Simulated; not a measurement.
Two G0W0 runs on AlGaAs2 (zincblende [001] superlattice).

The cell holds 16 atoms: 4 Ga, 8 As and 4 Al. Cell: a = 4.012 Å, b = 4.012 Å, c = 22.617 Å, α = 90.0°, β = 90.0°, γ = 90.0°. It derives from GaAs. Regions: GaAs, 8 atoms (4 Ga and 4 As); AlAs, 8 atoms (4 Al and 4 As). The structure's axis is c.

```xyz
16
Lattice="4.0121 0.0000 0.0000 0.0000 4.0121 0.0000 0.0000 0.0000 22.6170" Properties=species:S:1:pos:R:3 pbc="T T T"
Ga    0.0000    0.0000    0.7128
As    2.0060    0.0000    2.1225
Ga    2.0060    2.0060    3.5316
As    0.0000    2.0060    4.9412
Ga    0.0000    0.0000    6.3508
As    2.0060    0.0000    7.7599
Ga    2.0060    2.0060    9.1696
As    0.0000    2.0060   10.5842
Al    0.0000    0.0000   11.9971
As    2.0060    0.0000   13.4144
Al    2.0060    2.0060   14.8321
As    0.0000    2.0060   16.2498
Al    0.0000    0.0000   17.6674
As    2.0060    0.0000   19.0851
Al    2.0060    2.0060   20.5023
As    0.0000    2.0060   21.9153
```

The structure was relaxed with PBEsol. The runs that relaxed it are not among those shown. PAW set soft_1, made with PBE.

The first (start PBEsol, 4×4×2 mesh, 1086 empty bands, screening to 120 eV; 1 × NVIDIA H100 80GB HBM3 (shared by 6 runs) with 3 threads of AMD EPYC 7R13 (Zen 3), shared host) gave, on its mesh: starting gap 1.01 eV, G0W0 gap 1.75 eV, RPA ε∞ (mean) 15.87, 3.3 min.

Q: The second changes empty bands from 1086 to 274 and screening cutoff (eV) from 120.0 to 48. What does it give?

It gave: starting gap 1.01 eV, G0W0 gap 1.46 eV, RPA ε∞ (mean) 16.23, 63 s. The G0W0 gap moves by −0.29 eV, +0.00 eV from the start and −0.29 eV from the correction.

Limits: not at the basis limit; no spin-orbit coupling; coarse k mesh.

[Paths, hosts, dates, memory and timing lines, banners, echoed tables and standing remarks are left out of the program output.]

[Logs are printed without paths, hosts, clocks, repeated set-up lines and the standing remarks that a program may print on its own settings, such as how far it seeks lower states.]

[Runs of the session that timed out or met a known fault of the program may be left out.]

[Cells called generated may have been cut or substituted from an entry of the Crystallography Open Database or the Materials Project.]

[Hosts, paths, dates, database ids (printed as entryN), source tags and the programs' standing remarks are cut or masked in the printed files.]
